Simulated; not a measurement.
# A ladder of settings on twisted graphene monolayer on bilayer, 21.79° (42 atoms)

Aim: see how far forces and energy of twisted graphene monolayer on bilayer, 21.79° (42 atoms) move when the settings change, and what each change costs.

Method: Kohn-Sham DFT, PBE+D4, PAW (set soft_2), plane waves.

Most raw output is cut from this account.

## 1. The structure

The cell holds 42 atoms: 42 C. Its edges and angles: a = 6.508 Å, b = 6.509 Å, c = 20.690 Å, α = 90.0°, β = 90.0°, γ = 120.0°. It derives from C (graphene). Graphene (a = 2.46 Å) under graphene (a = 2.46 Å), monolayer on bilayer, commensurate cell of 7 unit cells a layer, twist 21.79 deg; facing planes 3.32, 3.37 Å apart as built; 14 Å of vacuum; minimised with a classical potential. Regions: layer 1, 14 atoms (14 C); layer 2, 14 atoms (14 C); layer 3, 14 atoms (14 C). Vacuum lies along c.

What the set-up can't give: The cell is under 6 Å thick along two periodic directions, so every atom has periodic images of itself close by, which move with it. Beside vacuum, support functions can miss their usual error bounds without a warning.

## 2. Plane-wave single point

The first run fixes the reference, at a cutoff of 420 eV.

File input.yaml:

```yaml
crystal:
  lattice:
    - [6.5085, 0.0, 0.0]
    - [-3.25425, 5.63653, 0.0]
    - [0.0, 0.0, 20.69]
  atoms:
    - { symbol: C, position: [0.19048, 0.2381, 0.3364] }
    - { symbol: C, position: [0.2381, 0.04762, 0.33636] }
    - { symbol: C, position: [0.33333, 0.66667, 0.3364] }
    - { symbol: C, position: [0.38095, 0.47619, 0.33636] }
    - { symbol: C, position: [0.47619, 0.09524, 0.3364] }
    - { symbol: C, position: [0.52381, 0.90476, 0.33636] }
    - { symbol: C, position: [0.61905, 0.52381, 0.3364] }
    - { symbol: C, position: [0.66667, 0.33333, 0.33636] }
[... 30 atom lines left out ...]
    - { symbol: C, position: [0.95239, 0.7619, 0.66294] }
    - { symbol: C, position: [0.90476, 0.5238, 0.66297] }
    - { symbol: C, position: [0.09524, 0.47619, 0.66295] }
    - { symbol: C, position: [0.04762, 0.23809, 0.66295] }
kpoints:
  mp_grid: { grid: [3, 3, 1] }
hamiltonian:
  xc: pbe
  dispersion: d4
scf:
  occupations: { method: fermi_dirac, width: 0.025 }
output:
  forces: true
  populations: intrinsic
  dos:
    method: { smearing: { sigma: 0.1 } }
    de: 0.1
    projected:
      site_lists:
        C: [C]
        layer_1: [0, 1, 2, 3, 4, 5, 6, 7, 8, 9, 10, 11, 12, 13]
        layer_2: [14, 15, 16, 17, 18, 19, 20, 21, 22, 23, 24, 25, 26, 27]
        layer_3: [28, 29, 30, 31, 32, 33, 34, 35, 36, 37, 38, 39, 40, 41]
  eigenvalues: true
  write_density: true
  write_potential: true
  volumetric_format: npy
  elf: true
```

On the command line:

```sh
$ dft run input.yaml --threads 4 --pin off --max-ram 8192MiB --backend cpu --events-out ev --progress --plain --runs-dir out
```

Elapsed: 6.7 s, on 4 threads of Intel Xeon 6975P-C (Granite Rapids), shared host; peak memory 1.5 GiB.

The program notes that positions were snapped to a detected symmetry and the exchange-correlation potential is rough where the density is thin.

Numbers from this run:

```
free energy                                   : -10545.1375 eV
free energy per atom                          : -251.0747 eV/atom
SCF cycles                                    : 10
r.m.s. force component                        : 0.02167 eV/Å
longest force                                 : 0.0685 eV/Å
Fermi energy                                  : 1.228 eV
levels partly filled by over 2 per cent       : 4
potential in mid-vacuum, over the Fermi level : 4.266 eV
potential 4.5 Å over the upper face           : 4.271 eV
potential 4.5 Å under the lower face          : 4.261 eV
```

The r.m.s. force component of 0.022 eV/Å sets the scale for the differences below.

## 3. Own harder PAW set (820 eV)

The potentials are swapped, which tests an error that a higher cutoff doesn't remove. Both sets freeze the same number of core electrons. Besides, the cutoff goes from 420 to 820 eV.

This step: Kohn-Sham DFT, PBE+D4, PAW (dft set), plane waves.

input.yaml, the sections that differ from step 2:

```yaml
hamiltonian:
  xc: pbe
  dispersion: d4
  pseudopotentials: { kind: paw, source: dft }
output:
  forces: true
  populations: true
  dos:
    method: { smearing: { sigma: 0.15 } }
    de: 0.1
    projected:
      site_lists:
        C: [C]
        layer_1: [0, 1, 2, 3, 4, 5, 6, 7, 8, 9, 10, 11, 12, 13]
        layer_2: [14, 15, 16, 17, 18, 19, 20, 21, 22, 23, 24, 25, 26, 27]
        layer_3: [28, 29, 30, 31, 32, 33, 34, 35, 36, 37, 38, 39, 40, 41]
  eigenvalues: true
# crystal, kpoints, scf: as in step 2
```

Wall time 22 s (4 threads); peak memory 3.4 GiB.

Keys that differ from the reference: hamiltonian.pseudopotentials.kind = "paw" and hamiltonian.pseudopotentials.source = "dft".

Forces differ from the reference by 0.12 meV/Å r.m.s. It took 22 s and 15 cycles; the reference's time can't be set against it, since the two runs asked for unlike analyses.

## 4. Functional BLYP+D4

BLYP pairs Becke exchange with LYP correlation, a common choice for molecules and liquids; it tends to underbind solids. Besides, the parameters of the dispersion term change with the functional.

This step: Kohn-Sham DFT, BLYP+D4, PAW (set soft_2), plane waves.

input.yaml: that of step 3 with these lines changed.

```diff
@@ -10,5 +10,4 @@
 hamiltonian:
-  xc: pbe
+  xc: blyp
   dispersion: d4
-  pseudopotentials: { kind: paw, source: dft }
 scf:
```

Elapsed: 6.9 s, on 4 threads; peak memory 1.5 GiB.

Forces differ from the reference by 14 meV/Å r.m.s.

## 5. Cutoff 500 eV

The basis is enlarged, to see how much basis error the reference still holds. It goes from 420 to 500 eV.

This step: Kohn-Sham DFT, PBE+D4, PAW (set soft_2), plane waves.

input.yaml: that of step 4 with these lines changed.

```diff
@@ -10,3 +10,3 @@
 hamiltonian:
-  xc: blyp
+  xc: pbe
   dispersion: d4
@@ -27 +27,3 @@
   eigenvalues: true
+basis:
+  ecutwfc: "500 eV"
```

Wall time 8.6 s (4 threads); peak memory 1.8 GiB.

Forces differ from the reference by 0.098 meV/Å r.m.s.; the energy by -2.7 meV/atom.

## 6. Support functions medium

With localised support functions most steps grow linearly with size, though the diagonalisation grows faster unless the density matrix is cut; this run measures error and cost at this size. The level medium gives here a grid of 30×30×96 points and a radius of 3.48 Å.

This step: Kohn-Sham DFT, PBE+D4, PAW (set soft_2), localised support functions (medium).

input.yaml, the sections that differ from step 5:

```yaml
scf:
  occupations: { method: fermi_dirac, width: 0.025 }
  eigensolver: { kind: { support_functions: { accuracy: medium } } }
  mixing: { beta: 0.4 }
  max_iter: 150
output:
  forces: true
  eigenvalues: true
# crystal, kpoints, hamiltonian: as in step 5
# basis: removed
```

Run time: 35 s. Hardware: 4 threads; peak memory 1.7 GiB.

The program notes that the band table was not solved further than the SCF left it and it switched symmetry off.

Keys that differ from the reference: support_functions.accuracy = "medium", scf.max_iter = 150 and scf.mixing.beta = 0.4.

Forces differ from the reference by 0.69 meV/Å r.m.s.; the energy by -3.8 meV/atom. It took 35 s and 12 cycles; the reference's time can't be set against it, since the two runs asked for unlike analyses.

## 7. Dispersion D3(BJ)+ATM

One dispersion term is swapped for another; the reference holds D4. Such a term doesn't depend on the density, so the levels stay.

This step: Kohn-Sham DFT, PBE+D3(BJ) with three-body term, PAW (set soft_2), plane waves.

input.yaml, the sections that differ from step 6:

```yaml
hamiltonian:
  xc: pbe
  dispersion: d3bjatm
scf:
  occupations: { method: fermi_dirac, width: 0.025 }
output:
  forces: true
  populations: true
  dos:
    method: { smearing: { sigma: 0.15 } }
    de: 0.1
    projected:
      site_lists:
        C: [C]
        layer_1: [0, 1, 2, 3, 4, 5, 6, 7, 8, 9, 10, 11, 12, 13]
        layer_2: [14, 15, 16, 17, 18, 19, 20, 21, 22, 23, 24, 25, 26, 27]
        layer_3: [28, 29, 30, 31, 32, 33, 34, 35, 36, 37, 38, 39, 40, 41]
  eigenvalues: true
# crystal, kpoints: as in step 6
```

It took 6.5 s on 4 threads; peak memory 1.5 GiB; 24 s of CPU time.

Forces differ from the reference by 5.1 meV/Å r.m.s.

## 8. Cutoff 250 eV

The basis is cut, and this run measures the price in accuracy. It goes from 420 to 250 eV.

This step: Kohn-Sham DFT, PBE+D4, PAW (set soft_2), plane waves.

input.yaml: that of step 7 with these lines changed.

```diff
@@ -11,3 +11,3 @@
   xc: pbe
-  dispersion: d3bjatm
+  dispersion: d4
 scf:
@@ -16,5 +16,5 @@
   forces: true
-  populations: true
+  populations: intrinsic
   dos:
-    method: { smearing: { sigma: 0.15 } }
+    method: { smearing: { sigma: 0.08 } }
     de: 0.1
@@ -27 +27,3 @@
   eigenvalues: true
+basis:
+  ecutwfc: "250 eV"
```

Wall time 3.6 s (4 threads); peak memory 0.89 GiB.

The program notes that the cutoff lies under the one recommended for these potentials.

Forces differ from the reference by 7.3 meV/Å r.m.s.; the energy by +515 meV/atom. The setting is coarser than the default on purpose.

## 9. The ladder side by side

Differences are against the plane-wave reference (Kohn-Sham DFT, PBE+D4, PAW (set soft_2), plane waves), whose r.m.s. force component is 0.0217 eV/Å. Energies are set beside the reference only for runs with its functional, potentials and electron count. Times are for 4 threads of Intel Xeon 6975P-C (Granite Rapids), shared host. The reference's time includes the DOS, ELF and grids, which some other runs skip.

```csv
run,"Δ force, r.m.s. (meV/Å)",Δ energy (meV/atom),cycles,time,host memory (GiB)
reference,-,-,10,6.7 s,1.5
own harder PAW set (820 eV),0.125,-,15,22 s,3.4
functional BLYP+D4,13.6,-,11,6.9 s,1.5
cutoff 500 eV,0.098,-2.70,10,8.6 s,1.8
support functions medium,0.687,-3.76,12,35 s,1.7
dispersion D3(BJ)+ATM,5.13,-,10,6.5 s,1.5
cutoff 250 eV,7.34,515,11,3.6 s,0.89
```

## 10. What the reference run shows

With the settings judged, the reference run is read for its physics.

Length of the force by element:

```csv
element,coordination,atoms,mean length of the force (eV/Å),spread,least,most
C,all,42,0.0317,0.0201,0.0023,0.0685
```

Intrinsic-atomic-orbital charges by element:

```csv
element,coordination,atoms,mean charge (e),spread,least,most
C,all,42,0,0.0012,-0.0029,0.0016
```

By region:

```csv
region,atoms,mean length of the force (eV/Å),net charge (e)
layer 1,14,0.038,0.01
layer 2,14,0.042,-0.01
layer 3,14,0.015,0
```

States in the cell by windows of 1 eV, zero at the Fermi level; the larger projections on atomic orbitals stand beside the total:

```csv
from (eV),to (eV),total,C p,layer 2,layer 1,layer 3,C s
-18,-17,4.0,1.4,1.4,1.4,1.2,2.5
-17,-16,9.1,3.6,3.1,2.9,3.1,5.4
-16,-15,4.4,2.0,1.4,1.5,1.4,2.4
-15,-14,8.5,3.9,2.8,2.8,2.8,4.5
-14,-13,3.1,1.4,1.1,1.0,1.0,1.7
-13,-12,11.1,7.2,3.6,3.7,3.6,3.8
-12,-11,5.2,3.5,1.6,1.8,1.7,1.7
-11,-10,7.0,5.2,2.3,2.3,2.3,1.7
-10,-9,9.4,7.6,3.1,3.1,3.1,1.7
-9,-8,7.5,6.3,2.6,2.4,2.5,1.2
-8,-7,12.8,11.6,3.8,4.5,4.3,1.0
-7,-6,19.8,18.6,6.9,6.3,6.4,1.0
-6,-5,14.6,14.4,5.3,4.6,4.6,0.1
-5,-4,13.7,13.3,4.2,4.7,4.7,0.3
-4,-3,10.3,10.3,3.7,3.4,3.3,0.0
-3,-2,9.9,9.9,2.9,3.3,3.7,0.0
-2,-1,4.7,4.7,1.7,1.6,1.4,0.0
-1,0,1.4,1.4,0.5,0.4,0.5,0.0
0,1,1.3,1.3,0.4,0.4,0.4,0.0
1,2,5.1,4.9,1.6,1.9,1.4,0.0
2,3,10.9,10.5,3.5,3.2,3.8,0.0
3,4,3.2,1.8,0.6,0.6,0.6,0.0
4,5,7.5,4.5,1.4,1.5,1.6,0.0
```

Between -20 and -18 eV lie 11 more states.

The levels nearest the highest filled one (over half full), pooled over k-points and spins:

```csv
level less the highest filled one (eV),occupation
-1.99,2
-1.90,2
-1.68,2
-1.37,2
-0.310,2
0,1.05
0.003,0.991
0.003,0.991
0.0041,0.968
0.331,0
1.33,0
1.47,0
```

Planar average of the electrostatic potential energy along the normal, with the Fermi level as zero, after a running mean with a triangular window 4 Å wide at its base:

```csv
height (Å),potential energy (eV)
0.0,4.27
0.6,4.27
1.1,4.26
1.7,4.26
2.3,4.26
2.9,4.26
3.6,4.24
4.2,4.11
4.7,3.22
5.3,0.37
5.9,-3.50
6.5,-7.18
7.0,-8.68
7.6,-6.41
8.2,-3.67
8.8,-2.99
9.3,-4.59
9.9,-7.62
10.6,-8.13
11.2,-5.19
11.8,-3.10
12.4,-3.28
12.9,-5.68
13.5,-8.42
14.1,-7.81
14.7,-4.36
15.2,-0.45
15.8,2.77
16.4,4.05
17.0,4.24
17.7,4.27
18.2,4.27
18.8,4.27
19.4,4.27
20.0,4.27
20.5,4.27
```

ELF in the ca plane at fractional y = 0.048, with atoms of C within 0.2 Å of it. It is the smooth field of the valence electrons, not physical close to the nuclei.

Ten even steps from '0' (0.00) to '9' (0.90), each cell a mean:
```
00000000013343200147888740002343210000000000
00000000247888520025777520025666641000000000
00000001368999730013444310046523653100000000
00000000246777520013444310047634753100000000
00000000124554310035666520047999852000000000
00000000013443200147998740037888752000000000
00000000135665310047999730046635753100000000
00000000257888620024565310047878752000000000
00000001367657730001111100026788641000000000
00000001367547630001111100013455320000000000
00000001368999730013454310012344310000000000
00000001368878730046656630014566531000000000
00000001366315630156314640036888752000000000
00000001356536630157656740037999852000000000
00000000135666410148999740024677531000000000
00000000011222100147767740001222100000000000
00000000000111000157546740000111000000000000
```
Columns run along c (16.0 Å, from fractional 0.13 to 0.90 of the cell), rows up along a (6.5 Å). Atoms in or near the plane, at fractional coordinates: C at (0.34, 0.24), C at (0.50, 0.24), C at (0.66, 0.81).

Electrostatic potential energy in the ca plane at fractional y = 0.048, with atoms of C within 0.2 Å of it. With pseudopotentials it is smooth inside the atoms' cores, unlike the true potential.

Ten even steps from '0' (-44 eV) to '9' (6 eV), each cell a mean:
```
99999999999888999998425899999888999999999999
99999999998768999998767999998635899999999999
99999999998436999999888999997100699999999999
99999999998537999999888999997200699999999999
99999999998778999998656899998634899999999999
99999999999888999998525899998523899999999999
99999999998778999998657899998200699999999999
99999999998547999999878999998412799999999999
99999999996104899999989999999767899999999999
99999999996103899999989999999878999999999999
99999999998536999999878999999888999999999999
99999999997215899998314899999767899999999999
99999999995002899996001799998635899999999999
99999999996103899997102799998645899999999999
99999999998657999998646899999877899999999999
99999999999889999997314899999988999999999999
99999999999989999997102799999989999999999999
```
Columns run along c (16.0 Å, from fractional 0.13 to 0.90 of the cell; values clipped at the 3rd and 97th percentile), rows up along a (6.5 Å). Atoms in or near the plane, at fractional coordinates: C at (0.34, 0.24), C at (0.50, 0.24), C at (0.66, 0.81).

Intrinsic-atomic-orbital charges run from -0.00 to +0.00 e. Within 0.4 eV of the Fermi level the largest share is C p (100 % of the projected weight). The potential stands 4.27 eV above the Fermi level over the upper face and 4.26 eV under the lower one, a reading of the work function, with no dipole correction.

## 11. Distances and neighbours

Bonds and neighbours are counted at the geometry of the runs.

Normalised to the volume that the atoms fill. Pair distribution function in bins of 0.1 Å:

```csv
r (Å),total
1.35,0.00
1.45,8.99
1.55,0.00
1.65,0.00
1.75,0.00
1.85,0.00
1.95,0.00
2.05,0.00
2.15,0.00
2.25,0.00
2.35,0.00
2.45,5.96
2.55,0.00
2.65,0.00
2.75,0.00
2.85,2.29
2.95,0.00
3.05,0.00
3.15,0.00
3.25,0.00
3.35,0.20
3.45,0.22
3.55,0.35
3.65,1.74
3.75,2.69
3.85,0.46
3.95,0.00
4.05,0.16
4.15,1.20
4.25,2.00
4.35,0.23
4.45,1.20
4.55,0.26
4.65,0.08
4.75,0.39
4.85,0.22
4.95,1.51
5.05,1.80
5.15,1.59
5.25,0.12
5.35,0.18
5.45,0.62
5.55,0.17
5.65,0.73
```

Bonds by pair of elements; cutoffs follow the first minimum of g(r), held within bounds set by covalent radii, and pairs that aren't listed don't count as bonded:

```csv
pair A-B,cutoff (Å),bonds,mean length (Å),spread (Å),shortest (Å),B about A,A about B
C-C,1.82,63,1.42,0,1.42,3,3
```

How many atoms have how many bonded neighbours:

```csv
element,mean,3
C,3,42
```

By these cutoffs all C atoms have 3 bonded neighbours.

A closer look about C19, which bears the longest force: 10 atoms, nearest first, numbered in the order of the input, with positions taken from that point.

```csv
atom,x,y,z,distance (Å),bonds,intrinsic-atomic-orbital charge (e),Fx,Fy,Fz (eV/Å)
C19,0.00,0.00,0.00,0.00,3,0.00,0.000,0.000,-0.069
C22,0.46,1.34,0.00,1.42,3,0.00,-0.011,0.000,0.012
C16,-1.39,-0.27,0.00,1.42,3,0.00,0.006,-0.010,0.012
C20,0.93,-1.07,0.00,1.42,3,0.00,0.005,0.010,0.012
C15,-2.32,0.81,0.00,2.46,3,0.00,-0.018,-0.012,-0.059
C27,-1.86,-1.61,0.00,2.46,3,0.00,0.000,0.011,-0.060
C25,1.86,1.61,0.00,2.46,3,0.00,-0.001,0.022,-0.059
C21,-0.46,2.42,0.00,2.46,3,0.00,0.009,-0.005,-0.060
C17,0.46,-2.42,0.00,2.46,3,0.00,0.019,-0.010,-0.059
C23,2.32,-0.81,0.00,2.46,3,0.00,-0.009,-0.005,-0.060
```

The column of bonds counts only the pairs C-C within 1.82 Å; other neighbours, such as metal atoms beside each other in a compound, aren't counted, and periodic images can show an atom twice.

## 12. Summary of results

```
free energy per atom                          : -251.0747 eV/atom
r.m.s. force component                        : 0.02167 eV/Å
potential in mid-vacuum, over the Fermi level : 4.266 eV
wall time of the 7 DFT runs                   : 90 s
```

Among the changes of functional, dispersion, potentials or spin set against this reference, functional BLYP+D4 moves the forces most, by 14 meV/Å r.m.s. Among numerical settings the force difference runs from 0.098 meV/Å (cutoff 500 eV) to 7.3 meV/Å (cutoff 250 eV). At 42 atoms the run with support functions medium takes roughly 5.3 times the time of plane waves (whose run also made extra analyses, so the like-for-like ratio is larger), in 12 SCF cycles against 10. Differences between support functions and plane waves include what basis error the plane-wave run still has.

No gap is quoted, since levels at the Fermi energy are partly filled. The potential stands 4.27 eV above the Fermi level over the upper face and 4.26 eV under the lower one, a reading of the work function, with no dipole correction. Counting bonds as in the table, all C atoms have 3 bonded neighbours.

[Logs are printed without paths, hosts, clocks, repeated set-up lines and the standing remarks that a program may print on its own settings, such as how far it seeks lower states.]

[Hosts, paths, dates, database ids (printed as entryN), source tags and the programs' standing remarks are cut or masked in the printed files.]
